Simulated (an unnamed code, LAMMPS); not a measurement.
# Glassy 38BaO-62TiO2 (mol %) (110 atoms): from LDA to hybrid functionals, part 2 of 2

What does exact exchange change in glassy 38BaO-62TiO2 (mol %) (110 atoms)?

unnamed code; Kohn-Sham DFT, PBE, PAW (set soft_2), plane waves.

The cell: 16 Ba, 26 Ti and 68 O. The quench rate of 20 K/ps is many orders above laboratory rates. The starting topology of bonds comes from the classical model. Only the Γ point is sampled, in a cell whose shortest periodic width is 12 Å. The levels lack spin–orbit coupling.

So far. Step 7 (Functional PBEsol): Forces differ from the reference by 84 meV/Å r.m.s., 11 % of their size; the pressure by -4.4 GPa and the gap by -0.0073 eV. Step 8 (With accuracy = "high" and hamiltonian.dispersion = …): Forces differ from the reference by 9.4 meV/Å r.m.s., 1.3 % of their size; the pressure by -2.2 GPa.

### 10. The reference in detail

The comparisons rest on this run, so its electronic structure is set out here.

Neighbours are counted within 2.64 Å (O-Ti), 3.33 Å (O-Ba).

Length of the force by element and coordination:

```csv
element,coordination,atoms,mean length of the force (eV/Å),spread,least,most
Ba,all,16,0.883,0.280,0.545,1.48
Ba,6,1,1.21,0,1.21,1.21
Ba,7,4,0.921,0.283,0.545,1.22
Ba,8,7,0.830,0.288,0.571,1.48
Ba,9,4,0.855,0.234,0.560,1.16
O,all,68,1.27,0.541,0.189,2.34
O,2,3,1.04,0.564,0.253,1.53
O,3,21,1.26,0.521,0.275,2.18
O,4,34,1.26,0.540,0.189,2.34
O,5,9,1.48,0.529,0.327,2.15
O,6,1,0.792,0,0.792,0.792
Ti,all,26,1.16,0.538,0.252,2.76
Ti,4,6,1.12,0.441,0.317,1.61
Ti,5,14,1.09,0.548,0.419,2.76
Ti,6,6,1.35,0.559,0.252,2.04
```

Löwdin charges by element and coordination (they lack the spilled electrons, 0.061 e an atom on average):

```
element  coordination  atoms  mean charge (e)  spread   least    most
     Ba           all     16             1.77  0.0094    1.75    1.78
     Ba             6      1             1.75       0    1.75    1.75
     Ba             7      4             1.76  0.0117    1.75    1.78
     Ba             8      7             1.77  0.0087    1.76    1.78
     Ba             9      4             1.77  0.0042    1.76    1.77
      O           all     68           -0.794  0.0996   -1.04  -0.620
      O             2      3           -0.652  0.0397  -0.708  -0.620
      O             3     21           -0.715  0.0424  -0.781  -0.645
      O             4     34           -0.828  0.0775  -0.987  -0.698
      O             5      9           -0.870  0.0977  -0.995  -0.733
      O             6      1            -1.04       0   -1.04   -1.04
     Ti           all     26             1.24  0.0424    1.17    1.32
     Ti             4      6             1.22  0.0323    1.17    1.26
     Ti             5     14             1.25  0.0372    1.17    1.31
     Ti             6      6             1.27  0.0432    1.22    1.32
```

States in the cell by windows of 1 eV, zero at the Fermi level; the larger projections on atomic orbitals stand beside the total:

| from (eV) | to (eV) | total | O p | Ti d | Ba p |
| --- | --- | --- | --- | --- | --- |
| -14 | -13 | 21.2 | 0.4 | 0.1 | 20.2 |
| -13 | -12 | 55.8 | 1.4 | 0.3 | 52.9 |
| -12 | -11 | 19.0 | 0.6 | 0.1 | 17.8 |
| -11 | -6 | 0.0 | 0.0 | 0.0 | 0.0 |
| -6 | -5 | 64.4 | 45.0 | 15.5 | 0.3 |
| -5 | -4 | 107.9 | 81.2 | 20.5 | 0.8 |
| -4 | -3 | 99.9 | 83.0 | 11.2 | 0.8 |
| -3 | -2 | 91.4 | 81.8 | 5.5 | 0.6 |
| -2 | -1 | 44.3 | 41.3 | 1.6 | 0.2 |
| -1 | 1 | 0.0 | 0.0 | 0.0 | 0.0 |
| 1 | 2 | 40.8 | 4.1 | 32.3 | 0.0 |
| 2 | 3 | 86.4 | 12.0 | 56.4 | 0.1 |

The curve was stored every 0.100 eV, coarse against its broadening of 0.08 eV, so these counts are rough.

Between -26 and -14 eV lie 136 more states.

The stored curve holds about 640 of the 880 electrons; the rest, give or take the few that broadening carries across the Fermi level, lie in deeper levels below its range.

The levels nearest the highest filled one (over half full), pooled over k-points and spins:

```csv
level less the highest filled one (eV),occupation
-0.294,2
-0.281,2
-0.181,2
-0.0999,2
-0.0823,2
0,2
2.34,0
2.41,0
2.44,0
2.55,0
2.62,0
2.67,0
```

Valence density in the ac plane at fractional y = 0.322, with atoms of Ba and Ti and O within 0.2 Å of it. It is the smooth field of the valence electrons, not physical close to the nuclei.

Values in e/Å³, 13 rows by 16 columns, each cell a mean:
```
0.1 0.0 0.1 0.9 0.9 1.0 0.2 1.1 2.4 0.4 0.5 4.4 2.4 2.0 4.2 0.6
0.0 0.1 0.1 0.2 0.4 0.2 0.1 1.3 3.2 0.7 1.7 0.9 0.1 0.2 0.3 0.1
0.1 0.2 0.6 0.2 0.1 0.0 0.1 2.2 5.2 0.9 1.5 0.7 0.1 0.2 0.3 0.1
0.3 1.8 7.3 1.8 0.1 0.0 0.1 0.6 0.7 0.1 0.1 0.1 0.1 0.2 0.3 0.2
0.2 0.6 2.3 1.7 2.5 0.4 0.3 3.1 3.4 0.3 0.1 0.6 1.0 0.2 0.1 0.1
0.1 0.1 0.1 1.3 3.0 0.6 1.3 0.9 0.5 0.1 0.1 1.2 2.0 0.3 0.0 0.0
0.6 0.7 0.2 0.1 0.1 0.4 1.5 0.4 0.1 0.0 0.0 0.2 0.5 0.2 0.0 0.1
0.9 0.9 0.2 0.0 0.1 0.5 1.1 0.3 0.1 0.0 0.0 0.2 1.0 1.0 0.2 0.2
0.1 0.2 0.0 0.0 0.0 0.1 0.2 0.3 0.5 0.2 0.0 0.1 1.2 1.9 0.2 0.0
0.0 0.0 0.0 0.1 0.1 0.1 0.3 1.1 0.9 0.8 0.1 0.1 0.2 0.2 0.0 0.0
0.5 0.6 0.1 0.1 0.2 0.2 0.2 0.9 1.0 0.6 0.4 2.7 1.2 0.1 0.0 0.1
1.6 1.6 0.2 0.1 0.3 0.2 0.1 0.2 0.2 0.1 0.4 2.7 1.3 0.1 0.1 0.3
0.5 0.2 0.1 0.8 1.0 0.9 0.2 1.3 2.8 0.4 0.4 3.9 2.1 0.7 1.2 0.6
```
Columns run along a (11.9 Å), rows up along c (11.9 Å). Atoms in or near the plane, at fractional coordinates: Ba at (0.28, 0.98), Ba at (0.51, 0.24), Ti at (0.51, 0.83), Ti at (0.15, 0.71), Ti at (0.73, 0.99), O at (0.72, 0.15), O at (0.51, 0.00), O at (0.88, 0.97), O at (0.26, 0.60), O at (0.49, 0.65).

Electrostatic potential energy in the ac plane at fractional y = 0.322, with atoms of Ba and Ti and O within 0.2 Å of it. With pseudopotentials it is smooth inside the atoms' cores, unlike the true potential.

Ten even steps from '0' (-31 eV) to '9' (13 eV), each cell a mean:
```
899998510002689611599720004600178
999998731114789877899863247842489
999999986678887533578667889999999
999999999999986200156216999999999
999887899999986200157558999877789
997522478999998644579999998876788
986200148999999888899999999877789
986200158999999413899999999988899
998754641279997101799999668999999
999888820048766646999997215999999
988899985587423689999998558999999
766789999997423689999998877899998
422368999998667899999997645789987
421358999999668999999998655789987
644578999999889999999998863279998
877888999999999877889999972169998
999999999999987422368999998899999
999999999999874000037899999999999
999999999999874000037999899999999
988999999999986311258973259999999
732699999999998766789950029999998
544799988788999999999985479999876
468999753236899977999864357999864
678998510002689500499720014853576
```
Columns run along a (11.9 Å; values clipped at the 3rd and 97th percentile), rows up along c (11.9 Å). Atoms in or near the plane, at fractional coordinates: Ba at (0.28, 0.98), Ba at (0.51, 0.24), Ti at (0.51, 0.83), Ti at (0.15, 0.71), Ti at (0.73, 0.99), O at (0.72, 0.15), O at (0.51, 0.00), O at (0.88, 0.97), O at (0.26, 0.60), O at (0.49, 0.65).

Mean Löwdin charges: Ba +1.77, O -0.79, Ti +1.24 e (they miss 0.76 % of the electrons, so they add up to more than the cell's charge). The largest share in the top eV of filled states is O p (94 % of the projected weight), and in the lowest eV of empty states Ti d (85 % of the projected weight).

### 11. Local order

Bonds and neighbours are counted at the geometry of the runs.

Density 4.47 g/cm³, 15.28 Å³ an atom.

g(r), total and by pair (bins of 0.2 Å):

| r (Å) | total | O-O | O-Ti | O-Ba | Ti-Ti | Ti-Ba | Ba-Ba |
| --- | --- | --- | --- | --- | --- | --- | --- |
| 1.70 | 0.88 | 0.00 | 3.02 | 0.00 | 0.00 | 0.00 | 0.00 |
| 1.90 | 2.62 | 0.00 | 8.94 | 0.00 | 0.00 | 0.00 | 0.00 |
| 2.10 | 0.28 | 0.00 | 0.97 | 0.00 | 0.00 | 0.00 | 0.00 |
| 2.30 | 0.08 | 0.00 | 0.28 | 0.00 | 0.00 | 0.00 | 0.00 |
| 2.50 | 0.17 | 0.23 | 0.12 | 0.28 | 0.00 | 0.00 | 0.00 |
| 2.70 | 1.97 | 3.62 | 0.32 | 2.73 | 0.00 | 0.00 | 0.00 |
| 2.90 | 1.75 | 2.56 | 0.18 | 4.03 | 0.00 | 0.00 | 0.00 |
| 3.10 | 1.04 | 1.60 | 0.16 | 1.88 | 0.84 | 0.00 | 0.00 |
| 3.30 | 0.70 | 0.69 | 0.28 | 0.57 | 2.52 | 1.44 | 0.46 |
| 3.50 | 0.97 | 0.76 | 0.61 | 0.56 | 3.09 | 2.59 | 2.09 |
| 3.70 | 1.04 | 0.85 | 0.96 | 0.40 | 2.29 | 3.19 | 0.79 |
| 3.90 | 0.99 | 0.70 | 1.39 | 0.49 | 1.17 | 2.00 | 1.42 |
| 4.10 | 1.01 | 0.74 | 1.38 | 0.66 | 0.36 | 2.21 | 1.55 |
| 4.30 | 1.08 | 0.59 | 1.69 | 0.85 | 0.86 | 1.66 | 1.98 |
| 4.50 | 0.85 | 0.51 | 1.41 | 0.67 | 0.69 | 0.88 | 1.29 |
| 4.70 | 1.02 | 1.06 | 1.11 | 1.08 | 0.72 | 0.44 | 1.17 |
| 4.90 | 0.94 | 0.97 | 0.91 | 1.28 | 0.84 | 0.27 | 0.42 |
| 5.10 | 1.10 | 1.25 | 0.90 | 1.52 | 0.61 | 0.37 | 1.21 |
| 5.30 | 0.98 | 1.31 | 0.61 | 1.29 | 0.42 | 0.40 | 0.75 |
| 5.50 | 1.03 | 1.31 | 0.67 | 1.33 | 0.79 | 0.37 | 1.03 |
| 5.70 | 1.03 | 1.25 | 0.97 | 0.98 | 1.03 | 0.40 | 0.48 |

Bonds by pair of elements; cutoffs follow the first minimum of g(r), held within bounds set by covalent radii, and pairs that aren't listed don't count as bonded:

```
pair A-B  cutoff (Å)  bonds  mean length (Å)  spread (Å)  shortest (Å)  B about A  A about B
    O-Ti        2.64    130             1.93       0.186          1.72       1.91          5
    O-Ba        3.33    126             2.91       0.164          2.57       1.85       7.88
```

How many atoms have how many bonded neighbours:

```csv
element,mean,2,3,4,5,6,7,8,9
Ba,7.88,0,0,0,0,1,4,7,4
O,3.77,3,21,34,9,1,0,0,0
Ti,5,0,0,6,14,6,0,0,0
```

Rings of the network by King's shortest-path rule, up to 12 atoms, one path for each pair of neighbours; H, halogens, alkali and alkaline-earth atoms are left out, and the last column divides by all other atoms, bonded or not:

| ring size (atoms) | rings | per network atom |
| --- | --- | --- |
| 4 | 8 | 0.085 |
| 6 | 15 | 0.16 |
| 8 | 24 | 0.255 |
| 10 | 24 | 0.255 |
| 12 | 20 | 0.213 |

First main peaks of g(r), for some of the pairs, lie near 2.8 Å (O-O), 1.9 Å (O-Ti), 2.9 Å (O-Ba), 3.4 Å (Ti-Ti), 3.6 Å (Ti-Ba) and 3.5 Å (Ba-Ba). With the cutoffs above, 44 % of Ba atoms have 8, 50 % of O atoms have 4 and 54 % of Ti atoms have 5 bonded neighbours. Rings of 8 and 10 atoms are the most common (26 % each of those counted); sizes run from 4 to 12, where the search stops.

Local excerpt of 10 atoms (numbers count through the whole input) about Ti17, which has 6 bonded neighbours where the commonest count for Ti is 5; x, y, z are measured from there.

| atom | x | y | z | distance (Å) | bonds | Löwdin charge (e) | Fx | Fy | Fz (eV/Å) |
| --- | --- | --- | --- | --- | --- | --- | --- | --- | --- |
| Ti17 | 0.00 | 0.00 | 0.00 | 0.00 | 6 | 1.22 | 0.00 | -0.08 | -0.24 |
| O45 | 0.67 | -1.25 | 1.15 | 1.83 | 5 | -0.82 | -0.18 | 0.22 | -0.16 |
| O86 | 0.67 | -0.78 | -1.53 | 1.85 | 4 | -0.99 | 0.96 | -0.65 | -1.43 |
| O85 | -0.82 | 1.22 | 1.24 | 1.92 | 3 | -0.78 | -0.40 | 0.59 | 0.87 |
| O107 | -1.79 | -0.57 | -0.56 | 1.96 | 3 | -0.70 | 0.08 | 0.31 | -0.21 |
| O73 | 1.35 | 1.49 | -0.33 | 2.04 | 4 | -0.80 | 1.47 | -0.42 | 1.77 |
| O96 | -0.89 | 1.69 | -1.77 | 2.60 | 4 | -0.72 | 0.59 | -0.98 | -1.06 |
| Ti29 | 0.76 | 2.45 | -1.71 | 3.08 | 4 | 1.20 | -1.21 | 0.75 | -0.15 |
| Ti28 | -2.61 | 1.84 | -1.12 | 3.39 | 5 | 1.24 | -0.09 | -0.09 | 1.40 |
| Ti22 | -2.97 | -1.90 | -0.67 | 3.59 | 4 | 1.19 | 0.65 | 1.44 | 0.30 |

The column of bonds counts only the pairs O-Ti within 2.64 Å, O-Ba within 3.33 Å; other neighbours, such as metal atoms beside each other in a compound, aren't counted, and periodic images can show an atom twice.

### 12. Results

```
free energy per atom                             : -1808.4025 eV/atom
pressure                                         : 2.673 GPa
r.m.s. force component                           : 0.7506 eV/Å
gap (highest filled to lowest empty level) : 2.338 eV
wall time of the 6 DFT runs                      : 24 min
```

What this shows: In order of size, the gap is 2.29 eV (LDA), 2.33 eV (PBEsol), 2.34 eV (PBE), 2.65 eV (r2SCAN) and 3.82 eV (HSE06). Among the changes of functional, dispersion, potentials or spin set against this reference that can be judged, functional LDA moves the forces most, by 175 meV/Å r.m.s. (23 %). Left aside here: accuracy = "high" and hamiltonian.dispersion = "d3bj" (9.4 meV/Å). The gap changes by +1.48 eV with HSE06.

Between filled and empty levels lie 2.34 eV (at Γ alone); a semilocal functional tends to put such gaps too low. In a disordered cell it changes from sample to sample, and tail or defect levels can set it. With the cutoffs above, 44 % of Ba atoms have 8, 50 % of O atoms have 4 and 54 % of Ti atoms have 5 bonded neighbours.

What to keep in mind: The geometry was minimised with a classical potential after classical dynamics and isn't relaxed at this level: its force components are 0.75 eV/Å r.m.s. The pressure of 2.7 GPa belongs to a cell and atoms that aren't relaxed at this level.

Measured cost of this study's runs, whether or not they are used above (Ba8Ti13O34, 110 atoms), on shared hosts:

| program | run | level | k-mesh | cutoff | hardware | wall time |
| --- | --- | --- | --- | --- | --- | --- |
| unnamed code | SCF and DOS | PBE | 1×1×1 | 420 eV | 4 threads of Arm Neoverse V1 | 56 s |
| unnamed code | SCF and DOS | HSE06 | 1×1×1 | 420 eV | 4 threads of Arm Neoverse V1 | 18 min |
| unnamed code | SCF and DOS | r2SCAN | 1×1×1 | 500 eV | 4 threads of Arm Neoverse V1 | 2 min |
| unnamed code | SCF and DOS | LDA | 1×1×1 | 420 eV | 4 threads of Arm Neoverse V1 | 53 s |
| unnamed code | SCF and DOS | PBEsol | 1×1×1 | 420 eV | 4 threads of Arm Neoverse V1 | 55 s |
| unnamed code | SCF and DOS | PBE+D3(BJ) | 1×1×1 | 420 eV | 4 threads of Arm Neoverse V1 | 65 s |

[Logs are printed without paths, hosts, clocks, repeated set-up lines and the standing remarks that a program may print on its own settings, such as how far it seeks lower states.]

[Hosts, paths, dates, database ids (printed as entryN), source tags and the programs' standing remarks are cut or masked in the printed files.]
